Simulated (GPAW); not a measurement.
# ethene-1,2-dithiol between two Ir chains: relaxation, then transmission at several levels

Aim: the conductance of ethene-1,2-dithiol between two Ir chains after relaxation, and whether geometry, basis or functional moves it most.

Calculated with GPAW 26.7.0; GPAW LCAO, PAW setups; relaxation of the junction within the symmetry of its start, lead ends held, in the first sound run; inputs show where later runs differ.

Most raw output is cut from this account.

## 1. The starting structure

The cell holds 22 atoms: 16 Ir, 2 S, 2 H and 2 C. Cell: a = 9.456 Å, b = 9.000 Å, c = 41.453 Å, α = 90.0°, β = 90.0°, γ = 90.0°. Regions: left lead, 8 atoms (8 Ir); channel, 6 atoms (2 S, 2 H and 2 C); right lead, 8 atoms (8 Ir). Vacuum lies along a and b. The structure is stacked along c, and the current runs across the ab planes.

## 2. Relaxing the atoms

Transmission follows bond lengths closely, so the atoms between the held lead ends are relaxed first, within whatever symmetry the start has.

Contents of run.py:

```python
import json
from ase import Atoms
from ase.constraints import FixAtoms
from ase.optimize import BFGS
from gpaw import GPAW, FermiDirac

device = Atoms(
    ['Ir', 'Ir', 'Ir', 'Ir', 'Ir', 'Ir', 'Ir', 'Ir', 'S', 'H', 'C', 'C', 'H', 'S', 'Ir', 'Ir', 'Ir', 'Ir', 'Ir', 'Ir', 'Ir', 'Ir'],
    positions=[
        [4.72776, 4.50000, 1.15000],
        [4.72776, 4.50000, 3.45000],
        [4.72776, 4.50000, 5.75000],
        [4.72776, 4.50000, 8.05000],
        [4.72776, 4.50000, 10.35000],
        [4.72776, 4.50000, 12.65000],
        [4.72776, 4.50000, 14.95000],
        [4.72776, 4.50000, 17.25000],
        [3.25000, 4.50000, 19.14109],
        [6.03333, 4.50000, 19.90394],
        [4.06061, 4.50000, 20.67046],
        [5.39490, 4.50000, 20.78225],
        [3.42218, 4.50001, 21.54877],
        [6.20551, 4.50001, 22.31161],
        [4.72776, 4.50000, 24.20271],
        [4.72776, 4.50000, 26.50271],
        [4.72776, 4.50000, 28.80271],
        [4.72776, 4.50000, 31.10271],
        [4.72776, 4.50000, 33.40271],
        [4.72776, 4.50000, 35.70271],
        [4.72776, 4.50000, 38.00271],
        [4.72776, 4.50000, 40.30271]],
    cell=[[9.45551, 0.0, 0.0], [0.0, 9.0, 0.0], [0.0, 0.0, 41.45271]],
    pbc=True)

device.set_constraint(FixAtoms([0, 1, 2, 3, 4, 5, 6, 15, 16, 17, 18, 19, 20, 21]))
device.calc = GPAW(mode='lcao', basis='dzp', xc='PBE', h=0.18,
                   kpts={'size': (1, 1, 2), 'gamma': True},
                   symmetry={'tolerance': 1e-3, 'extra_ids': [1, 1, 1, 1, 1, 1, 1, 0, 0, 0, 0, 0, 0, 0, 0, 1, 1, 1, 1, 1, 1, 1]},
                   occupations=FermiDirac(0.1), maxiter=250,
                   mixer=dict(beta=0.1, nmaxold=8, weight=100.0),
                   convergence=dict(density=0.0001), txt='relax.txt')
path = []
opt = BFGS(device, maxstep=0.15)
opt.attach(lambda: path.append((device.get_potential_energy(), device.positions.tolist(), device.get_forces().tolist())))
relaxed = bool(opt.run(fmax=0.05, steps=50))
json.dump(dict(relaxed=relaxed, path=path, positions=device.positions.tolist(), moments=device.get_magnetic_moments().tolist(),
               forces=device.get_forces(apply_constraint=False).tolist()), open('result.json', 'w'))
```

On the command line:

```bash
> OMP_NUM_THREADS=1 OPENBLAS_NUM_THREADS=1 python run.py
```

The job ended after 77 min (1 thread of Arm Neoverse N1, shared host; peak memory 2 GiB).

Step by step:

```csv
step,energy less that of the first step (eV),largest force (eV/Å)
1,0.0000,2.3927
2,-0.1924,1.2359
3,-0.3008,0.7484
4,-0.3458,0.6178
5,-0.3681,0.5315
6,-0.4003,0.5474
7,-0.5075,1.3373
8,-0.6175,1.3523
9,-0.7640,0.8175
10,-0.8562,1.0013
11,-0.9246,1.0363
12,-1.0825,0.8618
13,-1.2257,0.9543
14,-1.3148,0.8794
15,-1.4015,0.9209
16,-1.4631,0.5604
17,-1.4886,0.3480
18,-1.4978,0.3484
19,-1.5054,0.2100
20,-1.5129,0.3276
21,-1.5154,0.1385
22,-1.5154,0.0397
```

The atoms that moved most (Å):

```csv
atom,dx,dy,dz,length
S9,0.719,0.000,-0.546,0.903
S14,-0.719,0.000,0.546,0.903
Ir8,0.874,0.000,-0.125,0.882
Ir15,-0.873,0.000,0.125,0.882
H10,0.265,0.000,0.742,0.788
H13,-0.265,0.000,-0.742,0.788
C12,-0.099,0.000,0.351,0.365
C11,0.099,0.000,-0.351,0.365
```

The relaxed structure:

```cif
data_structure
_symmetry_space_group_name_H-M 'P 1'
_symmetry_Int_Tables_number 1
_cell_length_a 9.4555
_cell_length_b 9.0000
_cell_length_c 41.4527
_cell_angle_alpha 90.000
_cell_angle_beta 90.000
_cell_angle_gamma 90.000
_cell_volume 3527.61
loop_
_atom_site_label
_atom_site_type_symbol
_atom_site_fract_x
_atom_site_fract_y
_atom_site_fract_z
_atom_site_occupancy
Ir1 Ir 0.50000 0.50000 0.02774 1
Ir2 Ir 0.50000 0.50000 0.08323 1
Ir3 Ir 0.50000 0.50000 0.13871 1
Ir4 Ir 0.50000 0.50000 0.19420 1
Ir5 Ir 0.50000 0.50000 0.24968 1
Ir6 Ir 0.50000 0.50000 0.30517 1
Ir7 Ir 0.50000 0.50000 0.36065 1
Ir8 Ir 0.59238 0.50000 0.41313 1
S9 S 0.41979 0.50000 0.44859 1
H10 H 0.66609 0.50000 0.49807 1
C11 C 0.43992 0.50000 0.49018 1
C12 C 0.56008 0.50000 0.50982 1
H13 H 0.33391 0.50000 0.50193 1
S14 S 0.58021 0.50000 0.55141 1
Ir15 Ir 0.40762 0.50000 0.58687 1
Ir16 Ir 0.50000 0.50000 0.63935 1
Ir17 Ir 0.50000 0.50000 0.69483 1
Ir18 Ir 0.50000 0.50000 0.75032 1
Ir19 Ir 0.50000 0.50000 0.80580 1
Ir20 Ir 0.50000 0.50000 0.86129 1
Ir21 Ir 0.50000 0.50000 0.91677 1
Ir22 Ir 0.50000 0.50000 0.97226 1
```

The relaxation lowered the energy of the cell by 1.52 eV (energies extrapolated to zero smearing; the optimiser's log prints free energies). The largest force left on a free atom is 0.040 eV/Å.

## 3. Double-zeta polarised basis

The script solves lead and junction separately, takes H and S in the orbital basis, and joins semi-infinite leads through their self-energies; the dzp basis is the working standard.

This step: GPAW LCAO, PAW setups; Landauer transmission from Green's functions with principal layers (ASE), zero bias (GPAW 26.7.0).

Contents of run.py:

```python
import json
import numpy as np
from ase import Atoms
from ase.transport.calculators import TransportCalculator
from gpaw import GPAW, FermiDirac
from gpaw.lcao.tools import get_lcao_hamiltonian
from scipy.linalg import eigh

# The junction with lead layers at both ends, along the third cell vector
device = Atoms(
    ['Ir', 'Ir', 'Ir', 'Ir', 'Ir', 'Ir', 'Ir', 'Ir', 'S', 'H', 'C', 'C', 'H', 'S', 'Ir', 'Ir', 'Ir', 'Ir', 'Ir', 'Ir', 'Ir', 'Ir'],
    positions=[
        [4.72776, 4.50000, 1.15000],
        [4.72776, 4.50000, 3.45000],
        [4.72776, 4.50000, 5.75000],
        [4.72776, 4.50000, 8.05000],
        [4.72776, 4.50000, 10.35000],
        [4.72776, 4.50000, 12.65000],
        [4.72776, 4.50000, 14.95000],
        [5.60126, 4.50000, 17.12542],
        [3.96929, 4.50000, 18.59507],
        [6.29823, 4.50000, 20.64624],
        [4.15971, 4.50000, 20.31924],
        [5.29580, 4.50000, 21.13347],
        [3.15728, 4.50001, 20.80647],
        [5.48622, 4.50001, 22.85763],
        [3.85426, 4.50000, 24.32729],
        [4.72776, 4.50000, 26.50271],
        [4.72776, 4.50000, 28.80271],
        [4.72776, 4.50000, 31.10271],
        [4.72776, 4.50000, 33.40271],
        [4.72776, 4.50000, 35.70271],
        [4.72776, 4.50000, 38.00271],
        [4.72776, 4.50000, 40.30271]],
    cell=[[9.45551, 0.0, 0.0], [0.0, 9.0, 0.0], [0.0, 0.0, 41.45271]],
    pbc=True)

# One principal layer of the lead: the first 5 atoms of the device
lead = Atoms(
    ['Ir', 'Ir', 'Ir', 'Ir', 'Ir'],
    positions=[
        [4.72776, 4.50000, 1.15000],
        [4.72776, 4.50000, 3.45000],
        [4.72776, 4.50000, 5.75000],
        [4.72776, 4.50000, 8.05000],
        [4.72776, 4.50000, 10.35000]],
    cell=[[9.45551, 0.0, 0.0], [0.0, 9.0, 0.0], [0.0, 0.0, 11.5]],
    pbc=True)

settings = dict(mode='lcao', basis='dzp', xc='PBE', h=0.2,
                occupations=FermiDirac(0.1), maxiter=250,
                mixer=dict(beta=0.1, nmaxold=8, weight=100.0),
                convergence=dict(density=0.0001))
energies = np.arange(-2, 2 + 1e-9, 0.025)
eta = 0.0001
n1, n2 = 1, 1
# k and -k transmit alike, so half of the mesh across the current serves
mesh = [(i, j) for i in range(n1) for j in range(n2) if (i, j) <= (-i % n1, -j % n2)]
weights = np.array([1 if (i, j) == (-i % n1, -j % n2) else 2 for i, j in mesh]) / (n1 * n2)


def ground_state(atoms, size, txt):
    atoms.calc = GPAW(kpts={'size': size, 'gamma': True}, symmetry={'tolerance': 1e-3}, txt=txt, **settings)
    atoms.get_potential_energy()
    return atoms.calc.get_fermi_level()


def blocks(atoms, fermi, points, nz, cells):
    """H - E_F S and S between cell 0 and the cells above it, at each point across the current."""
    kz = np.arange(nz) / nz
    calc = atoms.calc.fixed_density(kpts=[(*k, z) for k in points for z in kz], symmetry='off', txt=None)
    H, S = get_lcao_hamiltonian(calc)
    H = (H - fermi * S).reshape(len(H), len(points), nz, *S.shape[1:])
    S = S.reshape(H.shape[1:])
    phases = [np.exp(-2j * np.pi * kz * R) / nz for R in cells]
    return [(np.einsum('skzij,z->ksij', H, p), np.einsum('kzij,z->kij', S, p)) for p in phases]


def pair(a, b):
    return np.block([[a, b], [b.T.conj(), a]])


def count_channels(h, s, cells, nk=240):
    """Half the number of times that the lead's bands cross each energy, unfolded to its shortest repeat."""
    b = len(h) // cells
    bands = []
    for k in (np.arange(nk + 1) + 0.5) / nk:
        hk, sk = h[:b, :b].copy(), s[:b, :b].copy()
        for R in range(1, cells):
            phase, block = np.exp(2j * np.pi * k * R), slice(R * b, (R + 1) * b)
            hk += h[:b, block] * phase + (h[:b, block] * phase).T.conj()
            sk += s[:b, block] * phase + (s[:b, block] * phase).T.conj()
        w, u = eigh(sk)
        x = u[:, w > 1e-5] / w[w > 1e-5]**0.5  # drop near-dependent combinations
        bands.append(np.r_[eigh(x.T.conj() @ hk @ x, eigvals_only=True), [1e9] * (w <= 1e-5).sum()])
    below = np.array(bands)[:, :, None] < energies
    return (below[1:] != below[:-1]).sum((0, 1)) / 2


fermi_lead = ground_state(lead, (1, 1, 10), 'lead.txt')
fermi_device = ground_state(device, (1, 1, 2), 'device.txt')
T, channels, eigen, tail, misfit, shifts = [], [], [], 0.0, 0.0, []
for first in range(0, len(mesh), 229):
    points = [(i / n1, j / n2) for i, j in mesh[first:first + 229]]
    (H0k, S0k), (H1k, S1k), (H2k, _) = blocks(lead, fermi_lead, points, 5, range(3))
    [(Hk, Sk)] = blocks(device, fermi_device, points, 2, [0])
    tail = max(tail, abs(H2k).max())
    for H0, S0, H1, S1, H, S in zip(H0k, S0k, H1k, S1k, Hk, Sk):
        n = len(S0)
        # Shift the lead onto the potential of the device's first layer
        shift = ((H[:, 0, 0] - H0[:, 0, 0]) / S0[0, 0]).real.mean()
        shifts.append(shift)
        misfit = max(misfit, abs(H[:, :n, :n] - H0 - shift * S0).max())
        Tk, Ck, Ek = [], [], []
        for s in range(len(H)):
            t = s % len(H0)  # a lead without moments serves both spins
            h1, s1 = pair(H0[t] + shift * S0, H1[t] + shift * S1), pair(S0, S1)
            leads = dict(h1=h1, s1=s1, energies=energies, eta=eta, eta1=eta, eta2=eta)
            calc = TransportCalculator(h=H[s], s=S, eigenchannels=3, **leads)
            Tk.append(calc.get_transmission())
            Ek.append(np.sort(calc.eigenchannels_ne, axis=0)[::-1])
            Ck.append(count_channels(h1, s1, 10))
        T.append(Tk)
        channels.append(Ck)
        eigen.append(Ek)
T, channels = np.array(T), np.array(channels)
mean, open_channels = np.einsum('kse,k->se', T, weights), np.einsum('kse,k->se', channels, weights)

print(f'basis functions: device {len(S)}, principal layer {n}')
print(f'Fermi level: lead {fermi_lead:.4f} eV, device {fermi_device:.4f} eV; lead shifted by {np.mean(shifts):.4f} eV')
print(f'largest coupling past the next layer {tail:.2e} eV, largest misfit of the first layer {misfit:.3f} eV')
print('  E-E_F (eV)   ' + 'T (one spin)  channels')
for e, t, c in zip(energies, mean.T, open_channels.T):
    print(f'{e:10.3f}  ', *[f'{x:11.4e}' for x in t], *[f'{x:9.4f}' for x in c])

kT = 8.617333e-5 * 300
fine = np.linspace(energies[0], energies[-1], 4001)
both = np.exp(np.interp(fine, energies, np.log(np.maximum(mean.sum(0) * 2 / len(mean), 1e-30))))
fermi = lambda mu: 1 / (1 + np.exp(np.clip((fine - mu) / kT, -200, 200)))
slope = fermi(0) * (1 - fermi(0)) / kT
G = np.trapezoid(both * slope, fine) / 2
seebeck = -np.trapezoid(both * slope * fine, fine) / (2 * G * 300) * 1e6
print(f'conductance at 300 K: {G:.5g} G0 a cell; thermopower {seebeck:.4g} uV/K')
bias = [0.1, 0.2, 0.5, 1.0, 1.5, 2.0]
current = [38.74 * np.trapezoid(both * (fermi(V / 2) - fermi(-V / 2)), fine) for V in bias]
for V, I in zip(bias, current):
    print(f'current from the zero-bias T(E) at {V} V: {I:.5g} uA')
zero = abs(energies).argmin()
json.dump(dict(energies=energies.tolist(), T=mean.tolist(), channels=open_channels.tolist(), G=G, seebeck=seebeck,
               bias=bias, current=current, tail=tail, misfit=misfit, shift=np.mean(shifts), n_device=len(S), n_lead=n,
               fermi=[fermi_lead, fermi_device], energy=device.get_potential_energy(),
               moments=device.get_magnetic_moments().tolist(), mesh=mesh, weights=weights.tolist(),
               T_k=T[:, :, zero].tolist(), eigen=np.array(eigen[0]).tolist()), open('result.json', 'w'))
```

Elapsed: 7.5 min, on 1 thread; peak memory 1.6 GiB.

This step gave:

```yaml
conductance: 0.5054 G₀
largest_coupling_past_the_next_principal_layer: 1.48e-6 eV
largest_misfit_of_the_first_principal_layer: 0.1027 eV
shift_that_aligns_the_lead: -0.006175 eV
basis_functions_of_the_junction: 494
basis_functions_of_a_principal_layer: 135
transmission_at_the_fermi_level_one_spin: 0.5350
```

One spin. Transmission, zone mean against energy, zero at the Fermi level:

```csv
energy (eV),"transmission, zone mean"
-2.000,1.23
-1.900,0.607
-1.800,0.411
-1.700,0.348
-1.600,0.313
-1.500,0.277
-1.400,0.230
-1.300,0.230
-1.200,0.274
-1.100,0.327
-1.000,0.405
-0.900,0.614
-0.800,0.894
-0.700,1.09
-0.600,0.920
-0.500,0.702
-0.400,0.556
-0.300,0.553
-0.200,0.603
-0.100,0.544
0.000,0.535
0.100,0.127
0.200,0.121
0.300,0.284
0.400,1.01
0.500,0.241
0.600,0.0973
0.700,0.0650
0.800,0.0548
0.900,0.0605
1.000,0.0578
1.100,0.0526
1.200,0.0468
1.300,0.0415
1.400,0.0371
1.500,0.0338
1.600,0.0313
1.700,0.0291
1.800,0.0265
1.900,0.0216
2.000,0.0103
```

Not self-consistent under bias; the bias window is split evenly. Current through one cell, from the zero-bias transmission against bias:

```csv
bias (V),"current through one cell, from the zero-bias transmission (μA)"
0.100,3.84
0.200,7.25
0.500,15.9
1.000,37.0
1.500,57.3
2.000,71.9
```

Transmission of the three most open eigenchannels against energy, zero at the Fermi level:

```csv
energy (eV),channel 1,channel 2,channel 3
-2.000,0.962,0.264,6.3e-4
-1.900,0.333,0.273,8.0e-4
-1.800,0.271,0.139,9.2e-4
-1.700,0.266,0.0811,0.00104
-1.600,0.253,0.0596,0.00115
-1.500,0.223,0.0534,0.00128
-1.400,0.168,0.0610,0.00148
-1.300,0.135,0.0907,0.00388
-1.200,0.159,0.110,0.00550
-1.100,0.178,0.141,0.00717
-1.000,0.249,0.145,0.0104
-0.900,0.453,0.147,0.0134
-0.800,0.759,0.120,0.0150
-0.700,0.995,0.0836,0.0164
-0.600,0.847,0.0565,0.0169
-0.500,0.646,0.0383,0.0177
-0.400,0.511,0.0264,0.0183
-0.300,0.515,0.0192,0.0184
-0.200,0.569,0.0196,0.0142
-0.100,0.513,0.0207,0.00957
0.000,0.508,0.0209,0.00612
0.100,0.101,0.0229,0.00239
0.200,0.0974,0.0220,0.00173
0.300,0.260,0.0227,0.00136
0.400,0.989,0.0238,0.00111
0.500,0.215,0.0251,9.3e-4
0.600,0.0699,0.0266,7.9e-4
0.700,0.0359,0.0284,6.4e-4
0.800,0.0311,0.0232,4.8e-4
0.900,0.0429,0.0174,3.0e-4
1.000,0.0431,0.0143,4.0e-4
1.100,0.0395,0.0126,5.3e-4
1.200,0.0344,0.0117,7.2e-4
1.300,0.0293,0.0112,9.9e-4
1.400,0.0249,0.0109,0.00134
1.500,0.0214,0.0106,0.00177
1.600,0.0190,0.0101,0.00223
1.700,0.0174,0.00912,0.00262
1.800,0.0168,0.00704,0.00265
1.900,0.0180,0.00231,0.00125
2.000,0.0103,1.8e-10,1.1e-10
```

Couplings past the next layer reach 1.5e-6 eV, small enough to drop; the matrix elements of the cell's first layer differ from the bulk lead's by up to 0.10 eV. That layer keeps its own values in the calculation, and only beyond it is the lead taken as perfect. The Fermi levels of lead and junction count from different zeros of potential, one for each periodic cell; with both set to zero, the small remaining shift is what aligns them. Without spin-orbit coupling, which is large for these atoms, channel counts and T are those of the scalar-relativistic bands. By hand: G = 0.5054 × 77.48 μS = 39.2 μS, a resistance of 25.5 kΩ; at 0.1 V a linear junction would pass 3.92 μA, and the integral over the bias window gives 3.84 μA.

## 4. Single-zeta polarised basis

The second zeta is dropped, the polarisation orbitals stay.

Changes to run.py since step 3:

```diff
@@ -49,3 +49,3 @@
 
-settings = dict(mode='lcao', basis='dzp', xc='PBE', h=0.2,
+settings = dict(mode='lcao', basis='szp(dzp)', xc='PBE', h=0.2,
                 occupations=FermiDirac(0.1), maxiter=250,
```

Elapsed: 4.1 min, on 1 thread; peak memory 1.5 GiB.

Numbers from this step:

| Item | Value |
| --- | --- |
| conductance | 0.5393 G₀ |
| largest misfit of the first principal layer | 0.1174 eV |
| shift that aligns the lead | -0.01136 eV |
| basis functions of the junction | 284 |
| basis functions of a principal layer | 75 |
| transmission at the Fermi level (one spin) | 0.5806 |
| open channels of the lead at the Fermi level (one spin) | 6 |

One spin. Transmission, zone mean against energy, zero at the Fermi level:

```csv
energy (eV),"transmission, zone mean"
-2.000,0.497
-1.900,0.353
-1.800,0.310
-1.700,0.292
-1.600,0.274
-1.500,0.249
-1.400,0.211
-1.300,0.175
-1.200,0.234
-1.100,0.303
-1.000,0.379
-0.900,0.592
-0.800,0.868
-0.700,1.09
-0.600,0.888
-0.500,0.687
-0.400,0.531
-0.300,0.511
-0.200,0.582
-0.100,0.548
0.000,0.581
0.100,0.171
0.200,0.186
0.300,0.821
0.325,1.02
0.400,0.326
0.500,0.102
0.600,0.0621
0.700,0.0498
0.800,0.0507
0.900,0.0557
1.000,0.0537
1.100,0.0493
1.200,0.0441
1.300,0.0394
1.400,0.0358
1.500,0.0334
1.600,0.0320
1.700,0.0312
1.800,0.0297
1.900,0.0242
2.000,0.00837
```

Crossings of the lead's bands, unfolded to its shortest repeat. Open channels, zone mean against energy, zero at the Fermi level:

```csv
energy (eV),"open channels, zone mean"
-2.000,4
-1.800,4
-1.600,4
-1.400,4
-1.200,6
-1.000,6
-0.800,6
-0.600,6
-0.400,6
-0.200,6
0.000,6
0.200,4
0.400,4
0.600,4
0.800,3
1.000,3
1.200,3
1.400,3
1.600,3
1.800,3
2.000,1
```

Not self-consistent under bias; the bias window is split evenly. The current through one cell, from the zero-bias transmission by bias:

```csv
bias (V),"current through one cell, from the zero-bias transmission (μA)"
0.100,4.08
0.200,7.67
0.500,17.1
1.000,36.6
1.500,55.5
2.000,69.6
```

Transmission of the three most open eigenchannels against energy, zero at the Fermi level:

```csv
energy (eV),channel 1,channel 2,channel 3
-2.000,0.263,0.233,7.5e-4
-1.900,0.235,0.117,8.9e-4
-1.800,0.239,0.0700,0.00104
-1.700,0.239,0.0511,0.00118
-1.600,0.229,0.0435,0.00134
-1.500,0.204,0.0428,0.00152
-1.400,0.158,0.0506,0.00175
-1.300,0.0985,0.0740,0.00287
-1.200,0.135,0.0931,0.00551
-1.100,0.170,0.126,0.00768
-1.000,0.230,0.137,0.0106
-0.900,0.432,0.145,0.0144
-0.800,0.734,0.118,0.0163
-0.700,0.995,0.0777,0.0187
-0.600,0.819,0.0492,0.0191
-0.500,0.636,0.0318,0.0194
-0.400,0.489,0.0214,0.0203
-0.300,0.475,0.0196,0.0154
-0.200,0.551,0.0198,0.0117
-0.100,0.520,0.0203,0.00828
0.000,0.555,0.0200,0.00558
0.100,0.147,0.0222,0.00210
0.200,0.164,0.0209,0.00148
0.300,0.798,0.0213,0.00116
0.400,0.303,0.0221,9.5e-4
0.500,0.0780,0.0231,7.9e-4
0.600,0.0369,0.0246,6.5e-4
0.700,0.0264,0.0229,5.3e-4
0.800,0.0336,0.0168,2.5e-4
0.900,0.0415,0.0138,3.5e-4
1.000,0.0409,0.0123,4.5e-4
1.100,0.0371,0.0115,6.2e-4
1.200,0.0321,0.0112,8.5e-4
1.300,0.0270,0.0112,0.00118
1.400,0.0227,0.0115,0.00162
1.500,0.0193,0.0119,0.00217
1.600,0.0169,0.0123,0.00281
1.700,0.0153,0.0124,0.00343
1.800,0.0146,0.0114,0.00370
1.900,0.0154,0.00626,0.00250
2.000,0.00837,3.3e-9,3.9e-10
```

The conductance, 0.539 G₀, lies 6.7 % above that of the dzp run.

(Part 1 of 2 ends here.)

[Logs are printed without paths, hosts, clocks, repeated set-up lines and the standing remarks that a program may print on its own settings, such as how far it seeks lower states.]

[Hosts, paths, dates, database ids (printed as entryN), source tags and the programs' standing remarks are cut or masked in the printed files.]
